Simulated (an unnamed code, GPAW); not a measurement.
# STM contrast on CO/W(110), part 2 of 3

What would a tunnelling microscope show on CO/W(110)?

GPAW 26.7.0 and the unnamed code; unnamed-code plane waves; slab in vacuum with a dipole correction, relaxation; PAW set soft_1 (the session's first sound run).

So far, upper work function (eV): step 2 (relaxation) 5.62.

**3. The slab's potential**

With the geometry fixed, the planar mean of the potential gives the vacuum level on each side.

This step: GPAW, PAW setups; slab in vacuum (GPAW 26.7.0).

Input file run.py:

```python
import json
import numpy as np
from ase import Atoms
from ase.dft.stm import STM
from gpaw import GPAW, PW

slab = Atoms(
    ['W', 'W', 'W', 'W', 'W', 'W', 'W', 'W', 'W', 'W', 'W', 'W', 'W', 'W', 'W', 'W', 'C', 'O'],
    positions=[
        [0.00000, 0.00000, 9.00000],
        [2.23446, 0.00000, 11.23446],
        [0.02374, 0.00000, 13.52161],
        [2.25471, 0.00000, 15.79554],
        [2.23446, 1.58000, 9.00000],
        [4.46891, 1.58000, 11.23446],
        [2.22845, 1.59133, 13.49020],
        [4.48208, 1.59626, 15.70015],
        [2.23446, -1.58000, 9.00000],
        [4.46891, -1.58000, 11.23446],
        [2.22845, -1.59133, 13.49020],
        [4.48208, -1.59626, 15.70015],
        [4.46891, 0.00000, 9.00000],
        [6.70337, 0.00000, 11.23446],
        [4.44660, -0.00000, 13.51103],
        [6.67731, 0.00000, 15.66047],
        [3.24786, -0.00000, 17.56234],
        [3.71821, -0.00000, 18.63856]],
    cell=[[4.46891, -3.16, 0.0], [4.46891, 3.16, 0.0], [0.0, 0.0, 27.69524]],
    pbc=[True, True, False])

slab.calc = GPAW(mode=PW(500), xc='PBE', kpts={'size': (6, 6, 1), 'gamma': True},
                 occupations={'name': 'fermi-dirac', 'width': 0.1}, nbands='160%',
                 convergence={'density': 1e-05}, maxiter=200,
                 poissonsolver={'dipolelayer': 'xy'},
                 symmetry={'tolerance': 1e-3}, txt='slab.txt')
result = {}
energy = slab.get_potential_energy()
fermi = slab.calc.get_fermi_level()
v = slab.calc.get_electrostatic_potential().mean((0, 1)) - fermi
n = slab.calc.get_pseudo_density().mean((0, 1))
L = slab.cell[2, 2]
z = np.arange(len(v)) * L / len(v)
low, high = slab.positions[:, 2].min(), slab.positions[:, 2].max()
below, above = np.interp([low - 6.8, high + 6.8], z, v)
slopes = [np.interp(x, z, np.gradient(v, z)) for x in (low - 6.8, high + 6.8)]
eps = np.array([[slab.calc.get_eigenvalues(k, s) for k in range(len(slab.calc.get_ibz_k_points()))]
                for s in range(slab.calc.get_number_of_spins())]) - fermi
top, bottom = eps[eps < 0].max(), eps[eps > 0].min()
dipole = slab.get_dipole_moment()[2]
print(f'energy {energy:.4f} eV, Fermi level {fermi:.4f} eV, dipole {dipole:.5f} e A')
print(f'potential 6.8 A off the faces, from the Fermi level: lower {below:.4f} eV, upper {above:.4f} eV')
print(f'slope of the potential there: lower {slopes[0]:.5f}, upper {slopes[1]:.5f} eV/A')
print(f'nearest levels on the mesh: {top:.4f} and {bottom:.4f} eV')
print('magnetic moment', round(slab.get_magnetic_moment(), 3))
result.update(energy=energy, fermi=fermi, dipole=dipole, below=below, above=above, slopes=slopes, edges=[top, bottom],
              z=z.tolist(), v=v.tolist(), n=n.tolist(), positions=slab.positions.tolist(),
              forces=slab.get_forces(apply_constraint=False).tolist(), moments=slab.get_magnetic_moments().tolist())

# Images need the states of the whole zone, up to time reversal
slab.calc = slab.calc.fixed_density(symmetry={'point_group': False}, txt='states.txt', nbands='250%',
                                    convergence={'bands': 'CBM+1.8'})
stm = STM(slab)
result['stm'] = []
for bias in [-2.0, -1.0, 1.5]:
    height = high + 3.0
    current = stm.get_averaged_current(bias, height)
    x, y, h = stm.scan(bias, current)
    i, f = divmod(height / L * stm.ldos.shape[2], 1)
    I = abs((1 - f) * stm.ldos[:, :, int(i)] + f * stm.ldos[:, :, int(i) + 1])
    print(f'bias {bias} V: mean current at 3.0 A {current:.4e}, corrugation {np.ptp(h):.4f} A')
    result['stm'].append(dict(bias=bias, current=current, h=(h - high).tolist(), I=I.tolist()))
json.dump(result, open('result.json', 'w'))
```

The run is started by

```console
> OMP_NUM_THREADS=1 OPENBLAS_NUM_THREADS=1 python run.py
```

Output:

```text
energy -190.2591 eV, Fermi level 1.4820 eV, dipole -0.10898 e A
potential 6.8 A off the faces, from the Fermi level: lower 4.9124 eV, upper 5.6097 eV
slope of the potential there: lower -0.00028, upper 0.00007 eV/A
nearest levels on the mesh: -0.0193 and 0.0121 eV
magnetic moment 0.0
bias -2.0 V: mean current at 3.0 A 5.3901e-07, corrugation 0.8004 A
bias -1.0 V: mean current at 3.0 A 3.2522e-07, corrugation 0.7471 A
bias 1.5 V: mean current at 3.0 A 1.3212e-06, corrugation 0.6304 A
```

Numbers from this step:

```yaml
dipole_along_the_normal: -0.1090 e·Å
levels_nearest_the_fermi_level_on_the_mesh: -0.01933, 0.01205 eV from the Fermi level
upper_work_function: 5.610 eV
lower_work_function: 4.912 eV
corrugation_minus_2: 0.8004 Å
corrugation_minus_1: 0.7471 Å
corrugation_1p5: 0.6304 Å
```

The electrostatic potential energy of an electron (without an applied field's), less the Fermi level, planar mean oscillates, so the rows of the table below give means over windows of 1 Å about each position, cut where the curve ends. Its maxima inside the range that stand out by 2 % of the span (Å: eV): 10.1: -2.73, 12.4: -2.62, 14.6: -2.98, 17.1: 0.951, 18.2: 2.96. Its minima: 9.0: -29.2, 11.3: -29.8, 13.5: -29.7, 15.7: -29.0, 17.5: -0.0685, 18.7: 1.35.

Table of electrostatic potential energy of an electron (without an applied field's), less the Fermi level, planar mean by z; means over each step:

z (Å), electrostatic potential energy of an electron (without an applied field's), less the Fermi level, planar mean (eV) and a bar from the least value:
```
        0        5.0 #############################
        1        4.9 #############################
        2        4.9 #############################
        3        4.9 #############################
        4        4.9 #############################
        5        4.9 #############################
        6        4.8 #############################
        7        4.2 #############################
        8       -3.1 #####################
        9      -23.7 
       10       -6.0 ##################
       11      -22.1 ##
       12       -9.5 ###############
       13      -16.0 ########
       14      -16.2 ########
       15      -10.6 #############
       16      -20.6 ###
       17       -0.6 ########################
       18        1.8 ##########################
       19        3.5 ############################
       20        5.5 ##############################
       21        5.6 ##############################
       22        5.6 ##############################
       23        5.6 ##############################
       24        5.6 ##############################
       25        5.6 ##############################
       26        5.6 ##############################
       27        5.6 ##############################
```

The pseudo valence density, planar mean oscillates, so the rows of the table below give means over windows of 2.31 Å about each position, cut where the curve ends. Its maxima inside the range that stand out by 2 % of the span (Å: e/Å³): 9.0: 1.85, 11.2: 1.80, 13.5: 1.84, 15.8: 1.82, 18.7: 0.244. Its minima: 10.2: 0.360, 12.3: 0.339, 14.6: 0.366, 17.7: 0.126.

Pseudo valence density, planar mean against z; means over each step:

| z (Å) | pseudo valence density, planar mean (e/Å³) |
| --- | --- |
| 3.46 | 1.0e-5 |
| 5.77 | 0.00298 |
| 8.08 | 0.601 |
| 10.39 | 0.901 |
| 12.70 | 0.879 |
| 15.01 | 0.902 |
| 17.32 | 0.236 |
| 19.63 | 0.0652 |
| 21.94 | 1.5e-5 |

Tip height over the top atom over a1 and a2. Sample bias -2 V, constant current at the mean current 3.0 Å over the top atom.

Ten even steps from '_' (2.55 Å) to '@' (3.34 Å), each cell a mean:
```
....................::::----==============----::::..........
......::::::::::::::::::::::::::::::::::::::........____....
::::::----------------::::::::..............______....__....
::--==========--------::::::::::......________________......
--==================------::::............______..______..::
==++++====++++++++======----::::............__________..::--
==++++++**********++++++==----::::..............____....--==
++**++********####****++++==--::::::..............____::--==
++********######%%####**++--::....::::::..............::--==
++******##%%%%%%%%%%%%##**==::......::::::::....::....::--==
++##****##%%%%%%%%%%%%%%##**--::......::::::::..::::....--==
++**##**##%%%%@@@@@@@@@@%%##**==--::----------::::::::..::==
++++##**##%%%%@@@@@@@@@@@@%%%%##**++========----::::::..::--
==++**##**##%%%%@@@@@@@@@@@@%%%%##****++++====--::::--::..--
--==++**##**%%%%@@@@@@@@@@@@@@%%%%####****++====------::..::
::--==++****##%%%%@@@@@@@@@@@@@@%%%%####**++++==--------....
..::--==++******##%%%%%%@@@@%%%%%%%%####****++====------::..
....::--==++******####%%%%%%%%%%%%%%##******++======----::..
......::--==++******################********====++==----::..
..........::--==++++**##****************++++========--::....
............::--====++******####********++++++====--::......
::..............::----==++++++++++++++++++======--::::......
```
Columns: a1 from 0 to 0.967; rows upwards: a2 from 0 to 0.967.

Local density of states summed over the bias window over a1 and a2. Sample bias -2 V, constant height 3.0 Å over the top atom.

Ten even steps from '_' (0.17 × 1e-6 arbitrary) to '@' (1.97 × 1e-6 arbitrary), each cell a mean:
```
____________________________..........______________________
____________________________________________________________
____________________________________________________________
______..............________________________________________
__....................______________________________________
........................____________________________________
....::::::::::::::::::....__________________________________
..::::::::--======--::::....______________________________..
..::::::--==++++++==--::....______________________________..
..::::--==********++==--::..______________________________..
..::::--==**######**++==--::..____________________________..
..::::--==**%%%%%%%%##**==--::....________________________..
....::::==**%%@@@@@@%%##**++--::::........__________________
....::::--++##%%@@@@@@%%##**++==----::::......______________
__....::::--++##@@@@@@@@@@%%##**++==----::........__________
____....::::--++##%%@@@@@@%%%%##**++====--::........________
______....::::--++**##%%@@%%%%####**++==--::........________
________....::::::==++**########****++==--::........________
__________....::::::----==++++++++====--::::........________
______________......::::::----------::::::::........________
__________________......::::::::::::::::::........__________
______________________..........::::::..........____________
```
Columns: a1 from 0 to 0.967; rows upwards: a2 from 0 to 0.967.

Tip height over the top atom over a1 and a2. Sample bias -1 V, constant current at the mean current 3.0 Å over the top atom.

Values in Å, 12 rows by 16 columns, each cell a mean:
```
2.69 2.72 2.73 2.73 2.72 2.73 2.76 2.81 2.84 2.86 2.84 2.81 2.75 2.70 2.69 2.72
2.77 2.82 2.85 2.85 2.83 2.80 2.77 2.76 2.73 2.71 2.69 2.68 2.66 2.67 2.69 2.69
2.87 2.92 2.92 2.90 2.89 2.86 2.82 2.79 2.75 2.76 2.72 2.69 2.68 2.67 2.66 2.77
2.94 2.98 3.01 3.03 3.02 2.97 2.90 2.82 2.79 2.75 2.74 2.73 2.69 2.67 2.71 2.84
3.01 3.06 3.09 3.13 3.15 3.10 2.96 2.79 2.72 2.75 2.76 2.74 2.75 2.70 2.74 2.88
3.02 3.08 3.15 3.23 3.24 3.22 3.11 2.86 2.66 2.68 2.77 2.78 2.75 2.75 2.73 2.88
2.99 3.09 3.18 3.25 3.29 3.31 3.27 3.14 2.94 2.81 2.84 2.83 2.80 2.78 2.74 2.82
2.91 3.05 3.13 3.24 3.28 3.33 3.34 3.28 3.20 3.08 3.00 2.92 2.85 2.80 2.77 2.75
2.77 2.91 3.02 3.14 3.24 3.28 3.30 3.29 3.25 3.19 3.09 3.00 2.89 2.85 2.79 2.70
2.68 2.77 2.90 3.04 3.11 3.20 3.24 3.25 3.23 3.17 3.09 3.01 2.91 2.87 2.82 2.71
2.68 2.67 2.73 2.85 2.94 3.06 3.09 3.13 3.10 3.09 3.04 2.99 2.92 2.89 2.79 2.71
2.72 2.68 2.68 2.70 2.78 2.88 2.97 3.02 3.04 3.03 2.99 2.95 2.90 2.82 2.73 2.69
```
Columns: a1 from 0 to 0.967; rows upwards: a2 from 0 to 0.967.

Local density of states summed over the bias window over a1 and a2. Sample bias -1 V, constant height 3.0 Å over the top atom.

Ten even steps from '_' (0.13 × 1e-6 arbitrary) to '@' (1.20 × 1e-6 arbitrary), each cell a mean:
```
__________________________________..________________________
____________________________________________________________
____________________________________________________________
______........______________________________________________
____..............__________________________________________
__....................______________________________________
........::::::::::......____________________________________
......::::--------::::....________________________________..
....::::--==========--::..________________________________..
....::::==++****++++--::::..______________________________..
....::::==**######**++--::..______________________________..
....::--==**##%%%%%%##++==--::..____________________________
......::==**##%%@@@@%%##**==--::......______________________
__....::--==##%%@@@@@@%%##**++==--::........________________
__......::--++##%%@@@@@@@@%%##++==----::::....______________
____......::--++##%%@@@@@@%%%%##**++==--::......____________
______......::--==**##%%%%%%%%##**++==--::::......__________
________......::::--++****####****++==--::::......__________
____________......::----==++++++====--::::..........________
______________......::::::::--::::::::::..........__________
__________________..........::::::::::..........____________
______________________........................______________
```
Columns: a1 from 0 to 0.967; rows upwards: a2 from 0 to 0.967.

Tip height over the top atom over a1 and a2. Sample bias 1.5 V, constant current at the mean current 3.0 Å over the top atom.

Ten even steps from '0' (2.70 Å) to '9' (3.32 Å), each cell a mean:
```
100000000012233344443332221111
111001100000112222222222222221
112221111110000111122222222221
223222211100011111112222222222
334333222111000011111111222222
444444433322100000011111222223
455555554432210000001111222234
556656665554320000000011112234
566667777665431000000001111234
566677888876542100000001111234
566778888888764210000000111234
566678899999876532111100110123
456678899999987754322110010123
346678899999998876543221000012
245667889999999887654321111001
124566788999999887765432111100
012456677889999888765432211100
001234566788888887765543221100
000123456667788877665543222100
000012344566666676665544322100
000000123445566666655544322100
000000001234455555555443321111
```
Columns: a1 from 0 to 0.967; rows upwards: a2 from 0 to 0.967.

Local density of states summed over the bias window over a1 and a2. Sample bias 1.5 V, constant height 3.0 Å over the top atom.

Values in units of 1e-6 arbitrary, 12 rows by 16 columns, each cell a mean:
```
0.8 0.8 0.7 0.8 0.8 0.8 0.9 1.0 1.1 1.1 1.1 1.0 1.0 0.9 0.9 0.9
0.9 0.9 0.9 0.9 0.8 0.8 0.8 0.8 0.8 0.9 0.9 1.0 1.0 0.9 0.9 0.9
1.1 1.2 1.1 1.1 1.0 0.9 0.8 0.7 0.7 0.8 0.8 0.8 0.8 0.9 1.0 1.0
1.3 1.4 1.4 1.4 1.3 1.1 0.9 0.8 0.7 0.7 0.8 0.8 0.8 0.9 0.9 1.1
1.5 1.6 1.9 2.1 2.0 1.7 1.3 0.9 0.7 0.7 0.7 0.7 0.8 0.9 0.9 1.2
1.5 1.7 2.3 2.7 2.7 2.4 1.8 1.3 0.9 0.8 0.7 0.7 0.7 0.8 0.9 1.1
1.4 1.7 2.3 3.1 3.4 3.2 2.7 2.0 1.4 1.1 0.9 0.8 0.7 0.8 0.8 1.0
1.2 1.5 2.0 2.8 3.5 3.6 3.4 2.8 2.2 1.6 1.3 1.0 0.8 0.8 0.8 0.8
0.9 1.2 1.5 2.0 2.8 3.4 3.5 3.3 2.8 2.2 1.7 1.2 1.0 0.9 0.8 0.8
0.8 0.9 1.2 1.5 1.8 2.4 2.9 3.0 2.8 2.4 1.8 1.4 1.1 1.0 0.8 0.8
0.7 0.8 0.8 1.1 1.3 1.5 1.8 2.0 2.0 1.8 1.6 1.4 1.2 1.0 0.8 0.7
0.7 0.7 0.8 0.8 0.9 1.1 1.3 1.5 1.5 1.5 1.4 1.3 1.1 1.0 0.8 0.8
```
Columns: a1 from 0 to 0.967; rows upwards: a2 from 0 to 0.967.

Force by atom:

| atom | x (eV/Å) | y (eV/Å) | z (eV/Å) | size |
| --- | --- | --- | --- | --- |
| W1 | -0.048 | 0.000 | 0.411 | 0.414 |
| W2 | -0.041 | 0.000 | -0.388 | 0.390 |
| W3 | -0.003 | 0.000 | 0.002 | 0.003 |
| W4 | -0.014 | 0.000 | -0.041 | 0.043 |
| W5 | 0.009 | -0.052 | 0.336 | 0.341 |
| W6 | -0.013 | 0.017 | -0.392 | 0.392 |
| W7 | 0.002 | -0.005 | 0.008 | 0.009 |
| W8 | -0.003 | -0.003 | -0.012 | 0.012 |
| W9 | 0.009 | 0.052 | 0.336 | 0.341 |
| W10 | -0.013 | -0.017 | -0.392 | 0.392 |
| W11 | 0.002 | 0.005 | 0.008 | 0.009 |
| W12 | -0.003 | 0.003 | -0.012 | 0.012 |
| W13 | 0.030 | 0.000 | 0.375 | 0.377 |
| W14 | 0.067 | 0.000 | -0.236 | 0.245 |
| W15 | 0.002 | 0.000 | 0.006 | 0.006 |
| W16 | 0.001 | 0.000 | -0.019 | 0.019 |
| C17 | -0.094 | 0.000 | -0.246 | 0.263 |
| O18 | 0.112 | 0.000 | 0.272 | 0.294 |

The potential is flat to 2.8e-4 eV/Å where it is read, so the vacuum is wide enough. The geometry is the other program's minimum; here the largest force on a free atom is 0.29 eV/Å.

(Continued in part 3 of 3.)

[Logs are printed without paths, hosts, clocks, repeated set-up lines and the standing remarks that a program may print on its own settings, such as how far it seeks lower states.]

[Hosts, paths, dates, database ids (printed as entryN), source tags and the programs' standing remarks are cut or masked in the printed files.]
